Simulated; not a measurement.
## How many bands does the GW gap of WSe2 (2H monolayer) need?

Aim: see how the G0W0 gap of WSe2 (2H monolayer) on PBE moves with empty bands and screening cutoff, and what each rung costs.

Program: an electronic-structure code. Level of theory: G0W0 on PBE, plane waves, PAW; PAW set soft_1. Results are calculated unless marked as measured.

### 1. The structure

The cell holds 3 atoms: 1 W and 2 Se. Cell: a = 3.285 Å, b = 3.285 Å, c = 29.900 Å, α = 90.0°, β = 90.0°, γ = 120.0°. Vacuum lies along c.

The structure was relaxed with PBE-D3(BJ). The runs that relaxed it are not among those shown. Spin-orbit coupling is left out unless a step names it. The Coulomb interaction is cut off across the vacuum.

### 2. 185 empty bands, screening to 44 eV

G0W0 replaces the xc potential by the self-energy, built once from these orbitals. Only a window of levels is corrected, while the sums run over the empty bands that the input names. This step takes PAW set soft_1 files.

The input, input.yaml:

```yaml
crystal:
  lattice:
    - [3.2850216568, 0.0, 0.0]
    - [-1.6425108284, 2.8449122068, 0.0]
    - [0.0, 0.0, 29.9]
  atoms:
    - { symbol: W, position: [0.3333333333, 0.6666666667, 0.5] }
    - { symbol: Se, position: [0.6666666667, 0.3333333333, 0.5563468732] }
    - { symbol: Se, position: [0.6666666667, 0.3333333333, 0.4436531268] }
  periodic: [true, true, false]
kpoints:
  mp_grid: { grid: [6, 6, 1] }
hamiltonian:
  xc: pbe
  pseudopotentials: { kind: paw, paw: { folder: soft_1 } }
scf:
  occupations: { method: fixed }
gw:
  n_empty_bands: 185
  ecut_chi: 44
  qp_bands: [v2, c2]
  qp_kpoints: band_edges
  screening: { model: contour_deformation }
```

Launch:

```sh
dft run input.yaml --threads 2 --pin off --max-ram 73728MiB --backend cuda --events-out ev --progress --plain --runs-dir out --devices 1 --max-vram 13GiB
```

Numbers of over 12 decimals in the logs are rounded to 6 here.

What it wrote:

```text
GPUs: using 1 of 1 available (devices: 1).
Engine: dft, x86_64-unknown-linux-gnu
Pseudopotentials: kind: paw
Pseudopotential: W, paw, valence charge 14, recommended cutoff 420 eV (normal), soft_1/W.paw
Pseudopotential: Se, paw, valence charge 16, recommended cutoff 420 eV (normal), soft_1/Se.paw
Functional definition: PBE
  parameter kappa = 0.804
  parameter beta = 0.066725
  exchange = pbe_x(kappa = kappa, mu = beta*pi^2/3)
  correlation = pbe_c(beta = beta)
device memory: the entry about to start is reckoned to put 2.0 GiB on a device that reports 43.9 GiB free (of which the cap on the GPU budget leaves the run 13.0 GiB)
GPU FFT provider: cuFFT
GPU libraries: cuBLAS 13.8.2, cuFFT 12.4.0, cuSOLVER 12.3.4
Crystal: 3 atoms, lattice volume = 279.433 Å³
Basis set: ecut = 420 eV, 5559 PW (Γ)
Bands: 28, of which v1, the nominal top of the filled ones, is band 23 counted from 1 (22 counted from 0)
Symmetry: 12 space group operations
Space group: P-6m2 (ITA 187), of the structure as read, at distance tolerance 6.5e-5 Å
k-points: 7 of 36 (time reversal used)
Non-local potential: W, projectors of the file, l = 0: 3, l = 1: 2, l = 2: 2, l = 3: 1
Non-local potential: Se, projectors of the file, l = 0: 2, l = 1: 2, l = 2: 3, l = 3: 1
PAW form: soft (Blöchl's): semilocal exchange-correlation on the pseudo side does not see the compensation charge
PAW one-centre angular grid: W, 590 points (default); XC on 64 Gauss nodes
PAW one-centre angular grid: Se, 590 points (default); XC on 64 Gauss nodes
Initial density: superposition of atomic densities (neutral atoms: chi_scale 0, normalization atom)
Initial wavefunctions: pseudopotential atomic-orbital guess
GPU buffer pool allocated for 115200 grid points (all kernels)
GPU transforms: local potential and band sums: pruned to the plane-wave sphere, on 24×24×200
Functional: x = pbe(κ = 0.804, μ = 0.219515), c = pbe(β = 0.066725)
iter 1 solved again at ethr=2.39e-3 eV; its pass at ethr=3.10e-3 eV (dr2=1.10e0 eV) is discarded
SCF iter   1: F=—  HF=-21326.065889 eV  |F-HF|=—  |Δ(HF+E_count)|=         —  Δρ=1.59e-2  dr2=1.09e0  ethr=2.39e-3  ⟨swp⟩=1.9  Hψ=1193  notcnv=0  defer=18
preconditioner: auto → Resta (q_TF=auto, 2.020 Å⁻¹)  ε∞=2.1  [insulator: Δε(μ)=1.597 eV  Ē_g=9.048 eV  n_scr=18 (ndim 8)  ℏωp=9.4 eV  f_vac=0.757  ε∞_Penn≈2.1  vacuum switching on, ρ_ref=5.9e-3 e/Å³]
SCF iter   2: F=—  HF=-21325.798700 eV  |F-HF|=—  |Δ(HF+E_count)|=   2.67e-1  Δρ=8.29e-3  dr2=1.65e-1  ethr=2.38e-3  ⟨swp⟩=2.9  Hψ=331  notcnv=0  defer=17
SCF iter   3: F=—  HF=-21325.794061 eV  |F-HF|=—  |Δ(HF+E_count)|=   4.64e-3  Δρ=4.73e-3  dr2=2.27e-1  ethr=3.58e-4  ⟨swp⟩=4.1  Hψ=432  notcnv=0  defer=21
SCF iter   4: F=—  HF=-21325.762985 eV  |F-HF|=—  |Δ(HF+E_count)|=   3.11e-2  Δρ=1.68e-3  dr2=8.98e-3  ethr=3.58e-4  ⟨swp⟩=2.9  Hψ=270  notcnv=0  defer=20
SCF iter   5: F=—  HF=-21325.762779 eV  |F-HF|=—  |Δ(HF+E_count)|=   2.06e-4  Δρ=3.44e-4  dr2=2.94e-4  ethr=1.95e-5  ⟨swp⟩=3.3  Hψ=348  notcnv=0  defer=21
SCF iter   6: F=—  HF=-21325.762957 eV  |F-HF|=—  |Δ(HF+E_count)|=   1.77e-4  Δρ=1.31e-4  dr2=3.46e-5  ethr=6.40e-7  ⟨swp⟩=3.4  Hψ=432  notcnv=0  defer=21
SCF iter   7: F=—  HF=-21325.762960 eV  |F-HF|=—  |Δ(HF+E_count)|=   2.94e-6  Δρ=1.71e-5  dr2=6.84e-7  ethr=7.51e-8  ⟨swp⟩=3.7  Hψ=391  notcnv=0  defer=21
SCF iter   8: F=—  HF=-21325.762960 eV  |F-HF|=—  |Δ(HF+E_count)|=  6.22e-10  Δρ=7.00e-6  dr2=1.49e-7  ethr=2.17e-10  ⟨swp⟩=18.4  Hψ=1328  notcnv=0
SCF iter   9: F=-21325.762959 eV  HF=-21325.762959 eV  |F-HF|=1.05e-9  |Δ(HF+E_count)|=   2.47e-8  Δρ=2.57e-6  dr2=1.46e-8  ethr=2.17e-10  ⟨swp⟩=4.9  Hψ=657  notcnv=0
SCF 1 converged in 9 iterations: F = -21325.762959 eV  dr2 = 1.46e-8
  greatest PAW one-centre occupation: 1.000 electrons in one spin orbital (limit 2), on the Se atom at site 2 (counted from 0), in its partial waves of l = 2
device memory: the entry about to start is reckoned to put 2.6 GiB on a device that reports 43.3 GiB free (of which the cap on the GPU budget leaves the run 13.0 GiB)
NSCF: frozen V_eff on 7 k-points
the band table was solved once the SCF had ended and its energy, with any forces and stress, was formed, with the checks that follow a solve (1294 applications of the Hamiltonian). They found nothing against the state; the energy, forces and stress were not computed again (output.eigenvalues in the input reference)
device memory: the entry about to start is reckoned to put 3.3 GiB on a device that reports 42.4 GiB free (of which the cap on the GPU budget leaves the run 13.0 GiB)
NSCF: frozen V_eff on 7 k-points
G₀W₀ screening: q 1/7
[... further progress lines ...]
SCF converged after 9 iterations
Free energy (F): -21325.762959 eV
Harris-Foulkes:  -21325.762959 eV  (|F-HF|=1.05e-9)
Internal energy: -21325.762959 eV  (E = F + TS)
E sigma→0 (E₀):  -21325.762959 eV
Fermi energy:    -5.052835 eV
--- Per-component energies (eV) ---
  E_band       = -1655.533939
  E_kinetic    = 644.228957
  E_local      = -123780.112555  (includes V_loc(G=0)·N_el)
  E_nonlocal   = -733.824779
  E_hartree    = 61582.467711
  E_xc         = -438.536029
  E_vxc        = -413.027686  (∫ρ·V_xc dr)
  E_paw        = -12837.525102  (= ΣΔE_a)
  E_vpaw       = -537.725520  (= ΣTr[D̂ρ^β])
  E_aug_tail   = -0.000616  (compensation charges beyond the density's cutoff)
  E_ewald      = 54237.539453
  E_smearing   = -0.000000  (= −TS)
  E_closure    = -0.000000  (closes the sum)
  Σ components = -21325.762959   (vs F -21325.762959, Δ=0.00e0)
--- Band table (eV; the first three rows and the last of 7) ---
  k-point 0: bands = [... 19 lower, -7.3201, -6.2211, -6.2211, -5.4828, -2.0618, -2.0618, -1.9101, -1.9101, ... 1 higher]
  k-point 1: bands = [... 19 lower, -6.9655, -6.8191, -6.3928, -5.6628, -2.9756, -2.5005, -2.3514, -1.4797, ... 1 higher]
  k-point 2: bands = [... 19 lower, -7.6752, -7.0680, -6.3142, -6.2186, -2.9260, -2.7258, -1.8156, -0.8171, ... 1 higher]
  k-point 6: bands = [... 19 lower, -8.7992, -8.3889, -7.4600, -5.0528, -3.3793, -2.2785, -1.5250, -0.0509, ... 1 higher]
--- G₀W₀: contour deformation, 6 samples at zero and on the imaginary axis and 2 off it, 36 q-points, 185 empty bands' worth ---
  eigenvalues of the whole cell's RPA ε∞ on this k-mesh (on a slab, of 1 + 4πα/V) = 1.1810, 4.1921, 4.1921; static W/v taken at q = 0 is 0.447468
  bands read: the sum over 208 bands ends inside a degenerate multiplet in 1 slot, whose members it reads at an even weight; the widest, k=0: bands 208 to 209 (counted from 1) at 1/2 each
  gw.qp_kpoints: band_edges: 7 of 7 stored k-points solved, in 1 pass; an edge of the gap read off the rows below is read off those points alone
    ik  band        ε_KS         Σx   Σc(E_QP)       V_xc       Z   E_QP_lin       E_QP  E_QP is
     0    22     -6.2211   -20.0046     1.5769   -18.4895  0.7373    -6.1593    -6.1591  root
     0    23     -5.4828   -18.0499     1.0983   -16.9343  0.7338    -5.5002    -5.5002  root
     0    24     -2.0618   -13.8297    -3.5069   -18.1792  0.7362    -1.1909    -1.2192  root
     0    25     -2.0618   -13.8297    -3.5069   -18.1792  0.7362    -1.1909    -1.2192  root
     1    22     -6.3928   -17.8338     2.1418   -15.4913  0.7409    -6.5947    -6.5935  root
     1    23     -5.6628   -18.7096     1.2385   -17.4885  0.7304    -5.6455    -5.6455  root
     1    24     -2.9756   -12.6278    -3.2749   -16.5889  0.7413    -2.2730    -2.2893  root
     1    25     -2.5005   -13.6208    -3.6085   -18.0500  0.7446    -1.6556    -1.6799  root
     2    22     -6.3142   -18.3001     1.5359   -16.7285  0.7228    -6.3499    -6.3499  root
     2    23     -6.2186   -18.9890     2.0017   -16.9267  0.7356    -6.2793    -6.2791  root
     2    24     -2.9260   -13.5158    -3.5564   -17.7895  0.7329    -2.1899    -2.2087  root
     2    25     -2.7258   -15.3187    -3.6331   -19.7792  0.7253    -1.8711    -1.8984  root
     3    22     -6.0725   -17.6576     1.6019   -15.9282  0.7345    -6.2005    -6.2001  root
     3    23     -5.9243   -18.3366     1.9924   -16.2491  0.7434    -6.0197    -6.0194  root
     3    24     -2.5719   -16.5345    -4.0493   -21.4662  0.7157    -1.6556    -1.6894  root
     3    25     -2.2496   -14.9511    -4.1109   -19.8436  0.7121    -1.4380    -1.4680  root
     4    22     -6.3934   -18.1987     2.2864   -15.7160  0.7389    -6.5909    -6.5897  root
     4    23     -5.8530   -19.3662     1.4203   -17.9931  0.7270    -5.8059    -5.8058  root
     4    24     -3.4014   -12.9987    -3.1677   -16.8402  0.7427    -2.7135    -2.7277  root
     4    25     -2.5766   -14.6202    -3.7737   -19.1898  0.7242    -1.7535    -1.7807  root
     5    22     -7.0947   -18.7035     2.5369   -15.9690  0.7225    -7.2940    -7.2924  root
     5    23     -5.5697   -18.4335     1.2005   -17.2455  0.7337    -5.5572    -5.5572  root
     5    24     -2.8719   -14.6713    -3.4853   -18.9123  0.7295    -2.0950    -2.1162  root
     5    25     -2.2041   -15.8468    -4.2777   -20.9816  0.7101    -1.3095    -1.3470  root
     6    22     -7.4600   -19.4168     2.6786   -16.5794  0.7094    -7.6199    -7.6189  root
     6    23     -5.0528   -18.4722     0.7288   -17.8068  0.7351    -4.9895    -4.9894  root
     6    24     -3.3793   -15.5661    -3.3335   -19.7196  0.7324    -2.5371    -2.5592  root
     6    25     -2.2785   -12.5583    -3.7543   -17.0468  0.7394    -1.5243    -1.5442  root
```

Elapsed: 10 s, on 1 × NVIDIA H100 80GB HBM3 (shared by 6 runs) with 2 threads of AMD EPYC 7R13 (Zen 3), shared host; peak memory 1.3 GiB.

In the SCF lines HF is the Harris–Foulkes energy and dr2 the Hartree energy of the density residual, in eV; the loop may stop once dr2 is under the threshold and the program's other checks hold. Hψ counts applications of the Hamiltonian.

Numbers from this step:

* bands summed: 208
* plane waves in the screening matrix: 183
* q-points in the mesh: 36
* G0W0 gap on the mesh: 2.262 eV
* k of the valence top: 0.3333, 0.3333, 0
* k of the conduction bottom: 0.1667, 0.1667, 0
* starting gap on the mesh: 1.651 eV
* Z at the valence top: 0.7351
* Z at the conduction bottom: 0.7427
* least direct G0W0 gap on the computed points: 2.430 eV

The gap on the mesh goes from 1.65 eV to 2.26 eV, a correction of +0.61 eV. Between the two edge states, bare exchange in place of the xc potential would open the gap by 4.51 eV, and correlation takes back 3.90 eV.

### 3. 454 empty bands, screening to 80 eV

Bands and screening cutoff are moved together, since each hides the error of the other.

input.yaml, as its differences from that of step 2:

```diff
@@ -17,5 +17,6 @@
   occupations: { method: fixed }
+  convergence: { dr2_threshold: 1.0e-10 }
 gw:
-  n_empty_bands: 185
-  ecut_chi: 44
+  n_empty_bands: 454
+  ecut_chi: 80.0
   qp_bands: [v2, c2]
```

What it wrote:

```text
GPUs: using 1 of 1 available (devices: 1).
[...]
GPU FFT provider: cuFFT
GPU libraries: cuBLAS 13.8.2, cuFFT 12.4.0, cuSOLVER 12.3.4
Crystal: 3 atoms, lattice volume = 279.433 Å³
Basis set: ecut = 420 eV, 5559 PW (Γ)
Bands: 28, of which v1, the nominal top of the filled ones, is band 23 counted from 1 (22 counted from 0)
Symmetry: 12 space group operations
[...]
k-points: 7 of 36 (time reversal used)
[...]
GPU buffer pool allocated for 115200 grid points (all kernels)
[...]
SCF iter  11: F=-21325.762959 eV  HF=-21325.762959 eV  |F-HF|=1.82e-11  |Δ(HF+E_count)|=  3.64e-11  Δρ=5.53e-8  dr2=1.62e-11  ethr=1.00e-12  ⟨swp⟩=18.3  Hψ=1232  notcnv=0
SCF 1 converged in 11 iterations: F = -21325.762959 eV  dr2 = 1.62e-11
[...]
NSCF: frozen V_eff on 7 k-points
[...]
G₀W₀ screening: q 1/7
[... further progress lines ...]
SCF converged after 11 iterations
Free energy (F): -21325.762959 eV
[...]
Internal energy: -21325.762959 eV  (E = F + TS)
E sigma→0 (E₀):  -21325.762959 eV
Fermi energy:    -5.052813 eV
[...]
--- Band table (eV; the first three rows and the last of 7) ---
  k-point 0: bands = [... 19 lower, -7.3201, -6.2211, -6.2211, -5.4828, -2.0618, -2.0618, -1.9101, -1.9101, ... 1 higher]
  k-point 1: bands = [... 19 lower, -6.9655, -6.8191, -6.3928, -5.6628, -2.9756, -2.5005, -2.3514, -1.4797, ... 1 higher]
  k-point 2: bands = [... 19 lower, -7.6752, -7.0680, -6.3142, -6.2186, -2.9259, -2.7258, -1.8156, -0.8171, ... 1 higher]
  k-point 6: bands = [... 19 lower, -8.7992, -8.3889, -7.4600, -5.0528, -3.3793, -2.2785, -1.5250, -0.0509, ... 1 higher]
[...]
0    22     -6.2211   -20.0046     1.2546   -18.4895  0.7318    -6.4833    -6.4815  root
     0    23     -5.4828   -18.0500     0.8330   -16.9343  0.7282    -5.7675    -5.7654  root
     0    24     -2.0618   -13.8297    -3.8125   -18.1792  0.7306    -1.5149    -1.5250  root
     0    25     -2.0618   -13.8297    -3.8125   -18.1792  0.7306    -1.5149    -1.5250  root
     1    22     -6.3928   -17.8338     1.8499   -15.4913  0.7363    -6.8932    -6.8853  root
     1    23     -5.6628   -18.7096     0.9617   -17.4885  0.7246    -5.9242    -5.9223  root
     1    24     -2.9756   -12.6278    -3.5371   -16.5890  0.7358    -2.5459    -2.5516  root
     1    25     -2.5005   -13.6208    -3.8764   -18.0500  0.7397    -1.9381    -1.9479  root
[...]
6    22     -7.4600   -19.4168     2.3943   -16.5794  0.7057    -7.9120    -7.9031  root
     6    23     -5.0528   -18.4721     0.4424   -17.8068  0.7296    -5.2768    -5.2757  root
     6    24     -3.3793   -15.5661    -3.6362   -19.7196  0.7253    -2.8542    -2.8620  root
     6    25     -2.2785   -12.5583    -3.9908   -17.0468  0.7349    -1.7725    -1.7808  root
```

It took 14 s on 1 × NVIDIA H100 80GB HBM3 (shared by 6 runs) with 2 threads; peak memory 1.7 GiB; 17 s of CPU time.

This step gave:

- bands summed: 477
- plane waves in the screening matrix: 493
- q-points in the mesh: 36
- G0W0 gap on the mesh: 2.293 eV
- k of the valence top: 0.3333, 0.3333, 0
- k of the conduction bottom: 0.1667, 0.1667, 0
- starting gap on the mesh: 1.651 eV
- Z at the valence top: 0.7296
- Z at the conduction bottom: 0.7373
- least direct G0W0 gap on the computed points: 2.414 eV

Against the run with 6×6×1 mesh, 185 empty bands, screening to 44 eV, PAW set soft_1 files, the gap moves by +0.03 eV.

### 4. The runs together

Times are wall times on 1 × NVIDIA H100 80GB HBM3 (shared by 6 runs) with 2 threads of AMD EPYC 7R13 (Zen 3), shared host, good to a factor of about two.

```
 mesh           files            frequency  bands summed  cutoff (eV)  start (eV)  G0W0 (eV)  time  host memory (GiB)
6×6×1  PAW set soft_1  contour deformation           208           44       1.651      2.262  10 s                1.3
6×6×1  PAW set soft_1  contour deformation           477           80       1.651      2.293  14 s                1.7
```

How the two edges are built up, in eV (the quasiparticle level is the starting level plus Σx plus Σc less Vxc):

```
      run               edge  start      Σx     Σc     Vxc     Z     QP
208 bands        valence top  -5.05  -18.47   0.73  -17.81  0.74  -4.99
208 bands  conduction bottom  -3.40  -13.00  -3.17  -16.84  0.74  -2.73
477 bands        valence top  -5.05  -18.47   0.44  -17.81  0.73  -5.28
477 bands  conduction bottom  -3.40  -13.00  -3.42  -16.84  0.74  -2.98
```

### 5. Outcome

```
208 bands, 44 eV                    : 2.262 eV
477 bands, 80 eV                    : 2.293 eV
estimated limit in bands and cutoff : 2.32 eV
mesh and start                      : 6×6×1, PBE
```

What this shows: A line in one over the bands through the two rungs gives 2.32 eV, +0.02 eV from the top rung; with two points alone it is an unchecked estimate. The rungs stand 0.06 eV (208 bands) and 0.02 eV (477 bands) from it. From 208 to 477 bands the gap moves by +0.03 eV. Σc changes by −0.29 eV at the valence top and −0.26 eV at the conduction bottom, so the levels themselves move more than the gap between them. The mesh in the plane is coarse for a sheet; gap and any exciton binding can still move on denser ones. The many-body steps are scalar-relativistic: spin-orbit coupling is not in them.

[Paths, hosts, dates, memory and timing lines, banners, echoed tables and standing remarks are left out of the program output.]

[Logs are printed without paths, hosts, clocks, repeated set-up lines and the standing remarks that a program may print on its own settings, such as how far it seeks lower states.]

[Runs of the session that timed out or met a known fault of the program may be left out.]

[Cells called generated may have been cut or substituted from an entry of the Crystallography Open Database or the Materials Project.]

[Hosts, paths, dates, database ids (printed as entryN), source tags and the programs' standing remarks are cut or masked in the printed files.]
